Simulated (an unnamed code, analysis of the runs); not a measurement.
# Conductance against length: (CH2)3 chain with thiolate ends, between Au (111) faces with adatoms, and longer members, part 2 of 4

Aim: the decay constant of the conductance with molecular length.

unnamed code; DFT PBE, plane waves, PAW; relaxation of a junction, electrodes held but for their tips (the session's first sound run).

So far. Step 2 (Relaxing the junction, 85 atoms, molecule alkane C3 …): The largest force component on a free atom ends at 0.021 eV/Å, under the limit of 0.05. The apex atoms end 8.16 Å apart, and their nearest bridge atoms lie at 2.28 Å (Au–S) and 2.27 Å (Au–S).

### Step 3. Transmission, 85 atoms, molecule alkane C3, thiolate ends, units 3

This step: DFT PBE, plane waves, PAW; transmission of a junction between electrodes (unnamed code).

The cell is now read as a scatterer between two semi-infinite leads, named by two sites one period apart. The scattering states in its self-consistent potential are matched to the leads' states at each energy. A mesh across the current samples the surface zone of the faces.

input.yaml reads:

```yaml
crystal:
  lattice:
    - [8.8246926292, 0.0, 0.0]
    - [4.4123463146, 7.6424079975, 0.0]
    - [0.0, 0.0, 29.3259163328]
  atoms:
    - { symbol: Au, position: [0.722222222, 0.722222222, 0.0] }
    - { symbol: Au, position: [0.722222222, 0.055555556, 0.0] }
    - { symbol: Au, position: [0.722222222, 0.388888889, 0.0] }
    - { symbol: Au, position: [0.055555556, 0.722222222, 0.0] }
    - { symbol: Au, position: [0.055555556, 0.055555556, 0.0] }
    - { symbol: Au, position: [0.055555556, 0.388888889, 0.0] }
    - { symbol: Au, position: [0.388888889, 0.722222222, 0.0] }
    - { symbol: Au, position: [0.388888889, 0.055555556, 0.0] }
    - { symbol: Au, position: [0.388888889, 0.388888889, 0.0] }
    - { symbol: Au, position: [0.833333333, 0.833333333, 0.081899474] }
    - { symbol: Au, position: [0.833333333, 0.166666667, 0.081899474] }
    - { symbol: Au, position: [0.833333333, 0.5, 0.081899474] }
    - { symbol: Au, position: [0.166666667, 0.833333333, 0.081899474] }
    - { symbol: Au, position: [0.166666667, 0.166666667, 0.081899474] }
    - { symbol: Au, position: [0.166666667, 0.5, 0.081899474] }
    - { symbol: Au, position: [0.5, 0.833333333, 0.081899474] }
    - { symbol: Au, position: [0.5, 0.166666667, 0.081899474] }
    - { symbol: Au, position: [0.5, 0.5, 0.081899474] }
    - { symbol: Au, position: [0.944444444, 0.944444444, 0.163798948] }
    - { symbol: Au, position: [0.944444444, 0.277777778, 0.163798948] }
    - { symbol: Au, position: [0.944444444, 0.611111111, 0.163798948] }
    - { symbol: Au, position: [0.277777778, 0.944444444, 0.163798948] }
    - { symbol: Au, position: [0.277777778, 0.277777778, 0.163798948] }
    - { symbol: Au, position: [0.277777778, 0.611111111, 0.163798948] }
    - { symbol: Au, position: [0.611111111, 0.944444444, 0.163798948] }
    - { symbol: Au, position: [0.611111111, 0.277777778, 0.163798948] }
    - { symbol: Au, position: [0.611111111, 0.611111111, 0.163798948] }
    - { symbol: Au, position: [0.055555556, 0.055555556, 0.245698422] }
    - { symbol: Au, position: [0.055555556, 0.388888889, 0.245698422] }
    - { symbol: Au, position: [0.055555556, 0.722222222, 0.245698422] }
    - { symbol: Au, position: [0.388888889, 0.055555556, 0.245698422] }
    - { symbol: Au, position: [0.388888889, 0.388888889, 0.245698422] }
    - { symbol: Au, position: [0.388888889, 0.722222222, 0.245698422] }
    - { symbol: Au, position: [0.722222222, 0.055555556, 0.245698422] }
    - { symbol: Au, position: [0.722222222, 0.388888889, 0.245698422] }
    - { symbol: Au, position: [0.722222222, 0.722222222, 0.245698422] }
    - { symbol: Au, position: [0.490735827, 0.4992295693, 0.3200954147] }
    - { symbol: S, position: [0.4560677149, 0.3882119044, 0.3869926708] }
    - { symbol: C, position: [0.6754315014, 0.2476001048, 0.4108699327] }
    - { symbol: C, position: [0.7158573015, 0.3354692541, 0.4502854432] }
    - { symbol: C, position: [0.5864226707, 0.3790171323, 0.4895072037] }
    - { symbol: S, position: [0.6089683525, 0.523174741, 0.5300277002] }
    - { symbol: H, position: [0.6768142749, 0.1283786276, 0.4224987096] }
    - { symbol: H, position: [0.7730368816, 0.2098202789, 0.3837008316] }
    - { symbol: H, position: [0.7102523675, 0.4557471286, 0.4378113132] }
    - { symbol: H, position: [0.8502967798, 0.2480718156, 0.4623769952] }
    - { symbol: H, position: [0.4516106212, 0.4478497095, 0.4762142419] }
    - { symbol: H, position: [0.6077471569, 0.259615929, 0.5068032297] }
    - { symbol: Au, position: [0.4993071782, 0.5007673589, 0.598249283] }
    - { symbol: Au, position: [0.277777778, 0.277777778, 0.672402104] }
    - { symbol: Au, position: [0.277777778, 0.611111111, 0.672402104] }
    - { symbol: Au, position: [0.277777778, 0.944444444, 0.672402104] }
    - { symbol: Au, position: [0.611111111, 0.277777778, 0.672402104] }
    - { symbol: Au, position: [0.611111111, 0.611111111, 0.672402104] }
    - { symbol: Au, position: [0.611111111, 0.944444444, 0.672402104] }
    - { symbol: Au, position: [0.944444444, 0.277777778, 0.672402104] }
    - { symbol: Au, position: [0.944444444, 0.611111111, 0.672402104] }
    - { symbol: Au, position: [0.944444444, 0.944444444, 0.672402104] }
    - { symbol: Au, position: [0.388888889, 0.388888889, 0.754301578] }
    - { symbol: Au, position: [0.388888889, 0.722222222, 0.754301578] }
    - { symbol: Au, position: [0.388888889, 0.055555556, 0.754301578] }
    - { symbol: Au, position: [0.722222222, 0.388888889, 0.754301578] }
    - { symbol: Au, position: [0.722222222, 0.722222222, 0.754301578] }
    - { symbol: Au, position: [0.722222222, 0.055555556, 0.754301578] }
    - { symbol: Au, position: [0.055555556, 0.388888889, 0.754301578] }
    - { symbol: Au, position: [0.055555556, 0.722222222, 0.754301578] }
    - { symbol: Au, position: [0.055555556, 0.055555556, 0.754301578] }
    - { symbol: Au, position: [0.5, 0.5, 0.836201052] }
    - { symbol: Au, position: [0.5, 0.833333333, 0.836201052] }
    - { symbol: Au, position: [0.5, 0.166666667, 0.836201052] }
    - { symbol: Au, position: [0.833333333, 0.5, 0.836201052] }
    - { symbol: Au, position: [0.833333333, 0.833333333, 0.836201052] }
    - { symbol: Au, position: [0.833333333, 0.166666667, 0.836201052] }
    - { symbol: Au, position: [0.166666667, 0.5, 0.836201052] }
    - { symbol: Au, position: [0.166666667, 0.833333333, 0.836201052] }
    - { symbol: Au, position: [0.166666667, 0.166666667, 0.836201052] }
    - { symbol: Au, position: [0.611111111, 0.611111111, 0.918100526] }
    - { symbol: Au, position: [0.611111111, 0.944444444, 0.918100526] }
    - { symbol: Au, position: [0.611111111, 0.277777778, 0.918100526] }
    - { symbol: Au, position: [0.944444444, 0.611111111, 0.918100526] }
    - { symbol: Au, position: [0.944444444, 0.944444444, 0.918100526] }
    - { symbol: Au, position: [0.944444444, 0.277777778, 0.918100526] }
    - { symbol: Au, position: [0.277777778, 0.611111111, 0.918100526] }
    - { symbol: Au, position: [0.277777778, 0.944444444, 0.918100526] }
    - { symbol: Au, position: [0.277777778, 0.277777778, 0.918100526] }
kpoints:
  mp_grid: { grid: [4, 4, 1] }
scf:
  occupations: { method: fermi_dirac, width: 0.1 }
hamiltonian:
  xc: pbe
output:
  transmission: { leads: [[76, 0]], e_range: [-0.7, 0.7], de: 0.035, kmesh: [4, 4] }
  dos: { projected: true, e_range: [-5, 4] }
  write_potential: true
  write_density: true
  volumetric_format: npy
```

Run with:

```sh
dft run input.yaml --threads 16 --pin off --max-ram 61440MiB --backend cuda --events-out ev --progress --plain --runs-dir out --max-vram 78GiB
```

Numbers of over 12 decimals in the logs are rounded to 6 here.

Output:

```text
[...]
Crystal: 85 atoms, lattice volume = 1977.796 Å³
Basis set: ecut = 420 eV, 38733 PW (Γ)
Bands: 862, of which v1, the nominal top of the filled ones, is band 718 counted from 1 (717 counted from 0)
Symmetry: 1 space group operations
[...]
k-points: 10 of 16 (time reversal used)
[...]
SCF iter   1: F=—  HF=-975697.805848 eV  |F-HF|=—  |Δ(HF+E_count)|=         —  Δρ=4.80e-3  dr2=2.23e1  ethr=1.77e-3  ⟨swp⟩=5.6  Hψ=31569  notcnv=0  defer=783
[...]
SCF iter   6: F=—  HF=-975697.252848 eV  |F-HF|=—  |Δ(HF+E_count)|=   1.18e-2  Δρ=8.10e-5  dr2=7.75e-4  ethr=2.73e-7  ⟨swp⟩=2.0  Hψ=11764  notcnv=0  defer=988
[...]
SCF iter   8: F=—  HF=-975697.241745 eV  |F-HF|=—  |Δ(HF+E_count)|=   2.38e-2  Δρ=8.69e-6  dr2=2.66e-6  ethr=1.35e-9  ⟨swp⟩=2.0  Hψ=12113  notcnv=0  defer=988
[...]
SCF iter  10: F=-975697.241745 eV  HF=-975697.241745 eV  |F-HF|=1.91e-8  |Δ(HF+E_count)|=   6.48e-8  Δρ=9.42e-7  dr2=2.97e-8  ethr=6.96e-12  ⟨swp⟩=13.6  Hψ=40187  notcnv=0
SCF 1 converged in 10 iterations: F = -975697.241745 eV  dr2 = 2.97e-8
[...]
transmission: 46 of 460 steps passed
transmission: 104 of 460 steps passed
[...]
transmission: 414 of 460 steps passed
[...]
SCF converged after 10 iterations
[...]
--- Transmission ---
  basis      : 595 plane waves across, 46 finite elements along
  points     : 10, standing for a mesh of 4 x 4
  on the GPU : 10 of these points
  filling    : by the input's occupations and mesh, since the crystals that have channels conduct as metals do. If one of these is a semiconductor, that mesh has misplaced its level
  energies   : 41 from -0.700000 to 0.700000 eV about the Fermi level, 0.035000 eV apart; the leads are filled to 0.000000 eV, and channels, transmission and decay are at 0.000000 eV
  crystal 0  : Au9, at the sites [76, 0], period 2.4018 Å, over 19.21 Å; its Hamiltonian steps by up to 22.8 meV
    offset         : up to 0.0000 Å between an atom of the period and one for which it stands
    filled         : 4.4 meV over the level at which it is neutral
    channels       : 7.687500e0 a spin
    conductance    : 8.8267e14 S/m² at 300 K; may be off by some 0.0 % by where its bands' edges are placed, 11.4 % from the k-mesh, 0.0 % from the distance to neutral
  junction   : crystal 0 to crystal 0, -0.50 to 26.42 Å
    transmission   : 8.195751e-2 a spin
    conductance    : 1.0141e13 S/m² at 300 K (1.0457e13 on every other point, 1.0116e13 on every other energy)
    error estimate : 0.2 % from the energy spacing and 1.6 % from band edges of the leads and from resonances (wavevectors taken as independent; lower de), 19.9 % from the k-mesh, 46.6 % from the steps of its leads' Hamiltonians or their offsets (lay more layers), 3.3 % from the distance to neutral
    resistance     : 9.7473e-2 Ω µm² beyond half of each lead's own
```

Elapsed: 3.2 min, on 1 × NVIDIA GB200 with 16 threads of Arm Neoverse V2, shared host; peak memory 18 GiB.

Numbers from this step:

```
energy at zero smearing                                      : -975696.7353 eV
transmission at the energy nearest the Fermi level, one spin : 0.08196
step of the lead's Hamiltonian                               : 22.8 meV
conductance of the junction                                  : 0.08827 G₀
conductance of the bulk lead, a 3×3 cell, mean over the mesh : 7.683 G₀
channels of the bulk lead, one spin, mean over the mesh      : 7.688
```

Table of transmission, one spin by energy, zero at the Fermi level:

```
energy (eV)  transmission, one spin
     -0.700                   0.182
     -0.665                   0.268
     -0.630                   0.417
     -0.595                   0.652
     -0.560                   0.889
     -0.525                    0.96
     -0.490                   0.912
     -0.420                   0.882
     -0.385                   0.929
     -0.350                   0.980
     -0.315                   0.957
     -0.280                   0.814
     -0.245                    0.62
     -0.210                   0.452
     -0.175                   0.333
     -0.140                   0.246
     -0.105                   0.185
     -0.070                   0.141
     -0.035                   0.106
      0.000                  0.0820
      0.035                  0.0644
      0.070                  0.0516
      0.105                  0.0423
      0.140                  0.0351
      0.175                  0.0291
      0.210                  0.0234
      0.245                  0.0215
      0.280                  0.0209
      0.315                  0.0232
      0.350                  0.0353
      0.385                  0.0484
      0.420                  0.0201
      0.490                 0.00858
      0.525                 0.00732
      0.560                 0.00650
      0.595                 0.00589
      0.630                 0.00539
      0.665                 0.00490
      0.700                 0.00462
```

Open channels of the lead, one spin against energy, zero at the Fermi level:

energy (eV), open channels of the lead, one spin and a bar from the least value:
```
   -0.700       5.81 
   -0.665       5.81 
   -0.630       5.81 
   -0.595       5.81 
   -0.560       5.81 
   -0.525       5.81 
   -0.490       5.81 
   -0.420       6.56 ############
   -0.385       6.56 ############
   -0.350       6.56 ############
   -0.315       7.31 ########################
   -0.280       7.69 ##############################
   -0.245       7.69 ##############################
   -0.210       7.69 ##############################
   -0.175       7.69 ##############################
   -0.140       7.69 ##############################
   -0.105       7.69 ##############################
   -0.070       7.69 ##############################
   -0.035       7.69 ##############################
    0.000       7.69 ##############################
    0.035       7.69 ##############################
    0.070       7.56 ############################
    0.105       7.69 ##############################
    0.140       7.69 ##############################
    0.175       7.69 ##############################
    0.210       7.31 ########################
    0.245       7.31 ########################
    0.280       7.31 ########################
    0.315       7.31 ########################
    0.350       7.31 ########################
    0.385       7.31 ########################
    0.420       7.31 ########################
    0.490       7.31 ########################
    0.525       7.31 ########################
    0.560       7.31 ########################
    0.595       7.31 ########################
    0.630       7.31 ########################
    0.665       7.31 ########################
    0.700       7.31 ########################
```

The planar mean of the electrostatic potential energy, less the Fermi level oscillates, so the rows of the table below give means over windows of 1 Å about each position, cut where the curve ends. Its maxima inside the range that stand out by 2 % of the span (Å: eV): 1.2: 0.905, 3.7: 0.854, 5.9: 0.528, 10.4: 4.49, 16.6: 4.61, 21.0: 0.909, 23.3: 0.931, 25.8: 0.780, 28.0: 0.628. Its minima: 2.5: -16.0, 4.7: -16.0, 7.2: -16.0, 11.7: 2.85, 19.6: -15.9, 22.1: -16.2, 24.5: -16.2, 27.0: -16.2.

Planar mean of the electrostatic potential energy, less the Fermi level against z; means over each step:

z (Å), planar mean of the electrostatic potential energy, less the Fermi level (eV) and a bar from the least value:
```
        0      -13.8 
        1       -2.7 ###################
        2      -10.8 #####
        3       -7.8 ##########
        4       -4.8 ###############
        5      -13.1 #
        6       -1.8 ####################
        7      -12.8 ##
        8       -4.0 ################
        9        2.9 ############################
       10        3.7 #############################
       11        3.6 #############################
       12        3.1 ############################
       13        3.5 #############################
       14        3.5 #############################
       15        3.6 #############################
       16        4.1 ##############################
       17        3.7 #############################
       18        2.9 ############################
       19       -5.3 ##############
       20      -12.2 ###
       21       -1.8 ####################
       22      -13.6 
       23       -3.8 #################
       24       -9.1 ########
       25       -9.8 #######
       26       -3.3 ##################
       27      -13.7 
       28       -2.0 ####################
       29      -10.0 ######
```

By hand: the program gives 1.0141 × 10^13 S/m² over the cell's cross-section of 67.44 Å² = 6.744 × 10^-19 m², so one cell conducts 6.839 × 10^-6 S. Divided by G0 = 2e²/h = 7.748 × 10^-5 S this is 0.0883 G0, a resistance of 146 kΩ.

The conductance is 0.0883 G₀. The value hangs on where a semilocal functional puts the molecule's levels, which is known only roughly. This chain holds gauche bonds, so it is not the stretched conformer. The lead's Hamiltonian steps by 22.8 meV, which the program lets pass, though it counts in the error estimate. The largest term of the program's error estimate is 47 %, from the steps of its leads' Hamiltonians or their offsets.

### Step 4. Conductance and thermopower from T(E), 85 atoms

This step: Landauer integrals over the computed T(E), interpolated linearly between its energies (analysis of the runs above).

Conductance and thermopower are moments of T(E) over the thermal window; sliding the window along E stands for a gate that leaves T(E) rigid.

Numbers from this step:

```
conductance at 300 K, interpolated from T(E) : 0.08898 G₀
thermopower at 300 K                         : 55.75 μV/K
Lorenz number over L0                        : 1.119
```

T(E) held rigid; rough near sharp steps of T(E). Conductance at 300 K against shift of the leads' level:

```
shift of the leads' level (eV)  conductance at 300 K (G₀)
                        -0.350                      0.923
                        -0.300                      0.839
                        -0.250                      0.649
                        -0.200                      0.447
                        -0.150                      0.294
                        -0.100                      0.195
                        -0.050                      0.130
                         0.000                     0.0890
                         0.050                     0.0627
                         0.100                     0.0459
                         0.150                     0.0346
                         0.200                      0.027
                         0.250                     0.0236
                         0.300                     0.0255
                         0.350                     0.0316
```

T(E) held rigid; rough near sharp steps of T(E). Thermopower at 300 K against shift of the leads' level:

```
shift of the leads' level (eV)  thermopower at 300 K (μV/K)
                        -0.350                         5.38
                        -0.300                         24.2
                        -0.250                         44.7
                        -0.200                         57.9
                        -0.150                         62.3
                        -0.100                         61.6
                        -0.050                         59.5
                         0.000                         55.8
                         0.050                         50.4
                         0.100                         44.8
                         0.150                         40.0
                         0.200                         30.4
                         0.250                         5.51
                         0.300                        -22.8
                         0.350                        -12.3
```

The two levels move by half the bias each and T(E) is held rigid. The current from the zero-bias T(E) by bias:

```
bias (V)  current from the zero-bias T(E) (μA)
   0.000                                     0
   0.100                                 0.709
   0.200                                  1.54
   0.300                                  2.62
   0.400                                  4.16
   0.500                                  6.37
   0.600                                  9.37
   0.700                                  12.9
   0.800                                  16.6
```

By hand, Mott's formula: S = −(π²k²T/3e) d ln T/dE, and π²k²T/3e = 7.33 μV/K × eV at 300 K. The computed T is 0.141 at -0.070 eV and 0.0516 at +0.070 eV, so d ln T/dE ≈ -7.17 per eV and S ≈ 52.6 μV/K, against 55.8 from the integrals.

The thermopower is 55.8 μV/K. The Lorenz ratio is 1.12, where the Wiedemann-Franz law gives 1. These values rest on a semilocal level alignment and on the mesh across the current. Moving the level by up to 0.1 eV either way gives 45 to 62 μV/K.

[end of part 2 of 4]

[Logs are printed without paths, hosts, clocks, repeated set-up lines and the standing remarks that a program may print on its own settings, such as how far it seeks lower states.]

[Hosts, paths, dates, database ids (printed as entryN), source tags and the programs' standing remarks are cut or masked in the printed files.]
